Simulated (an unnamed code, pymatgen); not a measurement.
# What cell gives these lines?

A single-phase powder gives the lines below with Cu Kα (mean) X-rays, λ = 1.54184 Å. Its formula is GaAs2Pb.

The pattern is calculated, not measured: kinematic powder X-ray diffraction, neutral independent atoms without anomalous dispersion, Lorentz-polarisation factor of an unpolarised beam without monochromator (pymatgen; isotropic B of 0.31 Å² (Pb), 0.47 Å² (As) and 0.43 Å² (Ga)). Listed are lines of intensity 1 or more between 10° and 50°.

```csv
2θ (°),I
13.877,7.3
21.058,12.9
25.308,100.0
27.964,4.0
29.954,4.9
33.150,14.7
35.268,9.8
41.438,45.5
42.498,3.6
42.873,22.7
45.278,1.9
47.893,15.7
48.235,3.1
```

**Task.** Index the lines, give the cell and say what the absences tell of the space group.

The lines index on tetragonal axes, where 1/d² = (h² + k²)/a² + l²/c². Least squares over the listed lines gives 1/a² = 0.056186 and 1/c² = 0.024557 Å⁻².

| 2θ (°) | 1/d² obs | hkl | 1/d² calc |
| --- | --- | --- | --- |
| 13.877 | 0.02456 | 001 | 0.02456 |
| 21.058 | 0.05618 | 100 | 0.05619 |
| 25.308 | 0.08075 | 101 | 0.08074 |
| 27.964 | 0.09823 | 002 | 0.09823 |
| 29.954 | 0.11238 | 110 | 0.11237 |
| 33.150 | 0.13693 | 111 | 0.13693 |
| 35.268 | 0.15441 | 102 | 0.15441 |
| 41.438 | 0.21060 | 112 | 0.21060 |
| 42.498 | 0.22101 | 003 | 0.22101 |
| 42.873 | 0.22474 | 200 | 0.22475 |
| 45.278 | 0.24930 | 201 | 0.24930 |
| 47.893 | 0.27719 | 103 | 0.27720 |
| 48.235 | 0.28093 | 210 | 0.28093 |

Cell: a = 4.2188 Å, c = 6.3814 Å; volume 113.6 Å³.

In the true structure no condition holds for general hkl: the lattice is primitive. The space group sets no further condition on zones or rows. Absences alone leave P4, P-4, P4/m, P422, P4mm, P-42m, P-4m2 and P4/mmm; intensities must choose among them.

In the model, 1 formula unit of GaAs2Pb fills the cell, 28.4 Å³ a site, density 6.24 g/cm³.

The structure behind the pattern is GaAs2Pb in P-4m2 (no. 115):

```csv
site,atom,x,y,z
1d,Pb,0,0,1/2
2g,As,0,1/2,0.2084
1b,Ga,1/2,1/2,0
```

A made-up structure: cell and coordinates come from a r2SCAN relaxation of a made-up starting structure.

Run times and hardware (GaAs2Pb), all on 4 threads of Arm Neoverse V1, shared host:

| program | run | level | atoms | k-mesh | cutoff | wall time |
| --- | --- | --- | --- | --- | --- | --- |
| pymatgen | X-ray powder pattern | – | – | – | – | 1.3 s |
| unnamed code | cell relaxation | r2SCAN | 4 | 6×6×5 | 500 eV | 43 s |

[Logs are printed without paths, hosts, clocks, repeated set-up lines and the standing remarks that a program may print on its own settings, such as how far it seeks lower states.]

[A formula made up here can match a known compound.]
